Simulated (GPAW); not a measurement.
# STM contrast on 1T-FeClI monolayer

Aim: Tersoff-Hamann images of 1T-FeClI monolayer at several biases.

Main program and level: GPAW 26.7.0; GPAW, PAW setups; layer in a repeated cell with vacuum, relaxation of atoms and in-plane cell, in the first sound run; inputs show where later runs differ.

### 1. Set-up

The cell holds 3 atoms: 1 I, 1 Fe and 1 Cl. Its edges and angles: a = 3.604 Å, b = 3.604 Å, c = 20.629 Å, α = 90.0°, β = 90.0°, γ = 120.0°. Vacuum lies along c.

### 2. Relaxation

The atoms are relaxed first, since the surface dipole, and with it the work function, follows the positions of the outer layers.

run.py reads:

```python
import json
import numpy as np
from ase import Atoms
from ase.filters import FrechetCellFilter
from ase.optimize import BFGS
from gpaw import GPAW, PW

slab = Atoms(
    ['I', 'Fe', 'Cl'],
    positions=[
        [1.80199, 1.04038, 9.00000],
        [0.00000, 0.00000, 10.66353],
        [-0.00000, 2.08076, 11.62938]],
    cell=[[3.60398, 0.0, 0.0], [-1.80199, 3.12114, 0.0], [0.0, 0.0, 20.6294]],
    pbc=[True, True, True],
    magmoms=[0.0, 4.0, 0.0])

slab.calc = GPAW(mode=PW(600), xc='PBE', kpts={'size': (9, 9, 1), 'gamma': True},
                 occupations={'name': 'fermi-dirac', 'width': 0.05}, nbands='160%',
                 convergence={'density': 1e-05}, maxiter=200,
                 symmetry={'tolerance': 1e-3}, txt='slab.txt')
result = {}
# The in-plane cell is free; stress needs a cell that repeats along all three vectors
path = []
opt = BFGS(FrechetCellFilter(slab, mask=[1, 1, 0, 0, 0, 1]), maxstep=0.2)
opt.attach(lambda: path.append((slab.get_potential_energy(), slab.positions.tolist(), slab.get_forces().tolist())))
result['relaxed'] = bool(opt.run(fmax=0.02, steps=45))
result['path'] = path
result['cell'] = slab.cell.tolist()
print('in-plane lattice', slab.cell.cellpar().round(4)[[0, 1, 5]])
energy = slab.get_potential_energy()
fermi = slab.calc.get_fermi_level()
v = slab.calc.get_electrostatic_potential().mean((0, 1)) - fermi
n = slab.calc.get_pseudo_density().mean((0, 1))
L = slab.cell[2, 2]
z = np.arange(len(v)) * L / len(v)
low, high = slab.positions[:, 2].min(), slab.positions[:, 2].max()
below, above = np.interp([low - 6.8, high + 6.8], z, v)
slopes = [np.interp(x, z, np.gradient(v, z)) for x in (low - 6.8, high + 6.8)]
eps = np.array([[slab.calc.get_eigenvalues(k, s) for k in range(len(slab.calc.get_ibz_k_points()))]
                for s in range(slab.calc.get_number_of_spins())]) - fermi
top, bottom = eps[eps < 0].max(), eps[eps > 0].min()
dipole = slab.get_dipole_moment()[2]
print(f'energy {energy:.4f} eV, Fermi level {fermi:.4f} eV, dipole {dipole:.5f} e A')
print(f'potential 6.8 A off the faces, from the Fermi level: lower {below:.4f} eV, upper {above:.4f} eV')
print(f'slope of the potential there: lower {slopes[0]:.5f}, upper {slopes[1]:.5f} eV/A')
print(f'nearest levels on the mesh: {top:.4f} and {bottom:.4f} eV')
print('magnetic moment', round(slab.get_magnetic_moment(), 3))
result.update(energy=energy, fermi=fermi, dipole=dipole, below=below, above=above, slopes=slopes, edges=[top, bottom],
              z=z.tolist(), v=v.tolist(), n=n.tolist(), positions=slab.positions.tolist(),
              forces=slab.get_forces(apply_constraint=False).tolist(), moments=slab.get_magnetic_moments().tolist())
json.dump(result, open('result.json', 'w'))
```

Command:

```
OMP_NUM_THREADS=1 OPENBLAS_NUM_THREADS=1 python run.py
```

Log:

```text
Step          Energy          fmax
BFGS:    0      -12.713641        2.291270
BFGS:    1      -12.930688        1.867995
BFGS:    2      -13.371188        0.413202
BFGS:    3      -13.391438        0.226223
BFGS:    4      -13.393493        0.176318
BFGS:    5      -13.394689        0.120494
BFGS:    6      -13.395875        0.061391
BFGS:    7      -13.396134        0.021511
BFGS:    8      -13.396137        0.008828
in-plane lattice [  3.8176   3.8176 120.    ]
energy -13.3849 eV, Fermi level -2.1881 eV, dipole -0.05217 e A
potential 6.8 A off the faces, from the Fermi level: lower 5.0237 eV, upper 5.1707 eV
slope of the potential there: lower -0.03626, upper -0.03626 eV/A
nearest levels on the mesh: -0.0239 and 0.0161 eV
magnetic moment 4.0
```

Elapsed: 10 min, on 1 thread of Intel Xeon Platinum 8375C at 2.90GHz (Ice Lake), shared host; peak memory 0.55 GiB.

This step gave:

| Quantity | Value |
| --- | --- |
| dipole along the normal | -0.05217 e·Å |
| levels nearest the Fermi level on the mesh | -0.02386, 0.01605 eV from the Fermi level |
| site moments | 0.1598, 3.359, 0.07940 μB |
| sum of the site moments | 3.598 μB |

The electrostatic potential energy of an electron (without an applied field's), less the Fermi level, planar mean by z:

z (Å), electrostatic potential energy of an electron (without an applied field's), less the Fermi level, planar mean (eV) and a bar from the least value:
```
      0.0        5.1 ##############################
      0.5        5.1 ##############################
      1.0        5.1 ##############################
      1.5        5.0 ##############################
      2.0        5.0 ##############################
      2.5        5.0 ##############################
      3.0        5.0 ##############################
      3.5        5.0 ##############################
      4.0        5.0 ##############################
      4.5        4.9 #############################
      5.0        4.9 #############################
      5.5        4.9 #############################
      6.0        4.9 #############################
      6.5        4.8 #############################
      7.0        4.6 #############################
      7.5        3.7 ############################
      8.0        0.1 #######################
      8.5      -11.1 ########
      9.0      -16.9 
      9.5       -5.4 ################
     10.0       -3.0 ###################
     10.5       -8.8 ###########
     11.0       -5.5 ###############
     11.5       -7.5 #############
     12.0      -10.0 #########
     12.5        1.3 #########################
     13.0        4.6 #############################
     13.5        5.2 ##############################
     14.0        5.3 ##############################
     14.5        5.3 ##############################
     15.0        5.3 ##############################
     15.5        5.3 ##############################
     16.0        5.3 ##############################
     16.5        5.2 ##############################
     17.0        5.2 ##############################
     17.5        5.2 ##############################
     18.0        5.2 ##############################
     18.5        5.2 ##############################
     19.0        5.2 ##############################
     19.5        5.1 ##############################
     20.0        5.1 ##############################
     20.5        5.1 ##############################
```

The pseudo valence density, planar mean oscillates, so the rows of the table below give means over windows of 0.5 Å about each position, cut where the curve ends. Its maxima inside the range that stand out by 2 % of the span (Å: e/Å³): 8.42: 0.301, 9.46: 0.342, 10.66: 0.670, 11.52: 0.434. Its minima: 8.77: 0.161, 9.97: 0.279, 11.17: 0.391.

Table of pseudo valence density, planar mean by z; means over each step:

z (Å), pseudo valence density, planar mean (e/Å³) and a bar:
```
      5.0      0.000 
      5.5      0.000 
      6.0      0.001 
      6.5      0.003 
      7.0      0.014 #
      7.5      0.058 ###
      8.0      0.191 ##########
      8.5      0.257 #############
      9.0      0.215 ###########
      9.5      0.320 #################
     10.0      0.315 ################
     10.5      0.578 ##############################
     11.0      0.461 ########################
     11.5      0.414 #####################
     12.0      0.368 ###################
     12.5      0.223 ############
     13.0      0.055 ###
     13.5      0.010 #
     14.0      0.002 
     14.5      0.000 
     15.0      0.000 
     15.5      0.000
```

Site moment by atom:

```
atom  site moment (μB)
  I1              0.16
 Fe2              3.36
 Cl3              0.08
```

The relaxation lowered the energy of the cell by 0.678 eV (energies extrapolated to zero smearing; the optimiser's log prints free energies). The largest force left on a free atom is 0.0088 eV/Å.

(Continued in part 2 of 2.)

[Logs are printed without paths, hosts, clocks, repeated set-up lines and the standing remarks that a program may print on its own settings, such as how far it seeks lower states.]

[Hosts, paths, dates, database ids (printed as entryN), source tags and the programs' standing remarks are cut or masked in the printed files.]
